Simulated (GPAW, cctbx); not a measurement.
# Reading charge transfer from structure factors

KTaO3, Pm-3m (no. 221), a = 4.0304 Å, b = 4.0304 Å, c = 4.0304 Å, α = 90.00°, β = 90.00°, γ = 90.00°.

```
atom  mult.    x    y    z
 Ta1      1  1/2  1/2  1/2
  K1      1    0    0    0
  O1      3    0  1/2  1/2
```

The structure was built from the perovskite structure type, with a starting volume within about 10 % of a database entry's, and then relaxed; it need not be the stable form.

Absolute values of the static structure factors of the conventional cell from DFT (PBE, GPAW) against free spherical atoms, in electrons:

```csv
hkl,d (Å),free atoms,crystal
010,4.030,57.89,57.94
011,2.850,71.81,71.31
111,2.327,31.23,30.27
020,2.015,84.99,85.62
021,1.802,49.06,49.20
121,1.645,61.33,61.23
022,1.425,71.77,71.84
122,1.343,43.83,43.80
030,1.343,43.83,44.18
031,1.274,54.98,55.18
```

**Question.** Which way does charge move, and which reflections show it best?

Project each element's phase sum on the total phase. At low angle |F| should rise if density moves to atoms that scatter in phase and fall if it moves to atoms that scatter against it.

| hkl | Ta in phase | K in phase | O in phase | change (e) | (%) |
| --- | --- | --- | --- | --- | --- |
| 010 | +1.0 | -1.0 | +1.0 | +0.06 | +0.1 |
| 011 | +1.0 | +1.0 | -1.0 | -0.51 | -0.7 |
| 111 | +1.0 | -1.0 | -3.0 | -0.96 | -3.1 |
| 020 | +1.0 | +1.0 | +3.0 | +0.64 | +0.8 |
| 021 | +1.0 | -1.0 | +1.0 | +0.14 | +0.3 |
| 121 | +1.0 | +1.0 | -1.0 | -0.10 | -0.2 |
| 022 | +1.0 | +1.0 | +3.0 | +0.08 | +0.1 |
| 122 | +1.0 | -1.0 | +1.0 | -0.03 | -0.1 |

Low-angle reflections that set elements apart and change by more than 0.05 e: 010, 011, 111 and 021. The real-space density gives Voronoi charges Ta +0.69, K +0.26, O -0.32 e. The signs that these charges predict hold for 011 and 111 and fail for 010 and 021, so the simple rule can't give the direction here. The reflections see the density near the nuclei and the atoms' change of size and shape; Voronoi cells count what crosses the midplanes.

Run times and hardware (KTaO3), on shared hosts:

| program | run | level | atoms | k-mesh | cutoff | hardware | wall time |
| --- | --- | --- | --- | --- | --- | --- | --- |
| GPAW | relaxation | PBE | 5 | 4×4×4 | 900 eV | 4 MPI ranks of Arm Neoverse V2 | 26 s |
| GPAW | SCF and density | PBE | 5 | 5×5×5 | 550 eV | 4 MPI ranks of Arm Neoverse V2 | 7.9 s |
| cctbx | structure factors | – | – | – | – | 1 thread of Arm Neoverse V2 | 0.26 s |

Each time is that of one step. Some steps read the files of earlier runs, which need not all be listed here.

[Outputs are excerpts: Python notices, other lines and further rows are left out; steps that failed or that the build refused (PBEsol, TPSS) are not shown.]

[Logs are printed without paths, hosts, clocks, repeated set-up lines and the standing remarks that a program may print on its own settings, such as how far it seeks lower states.]
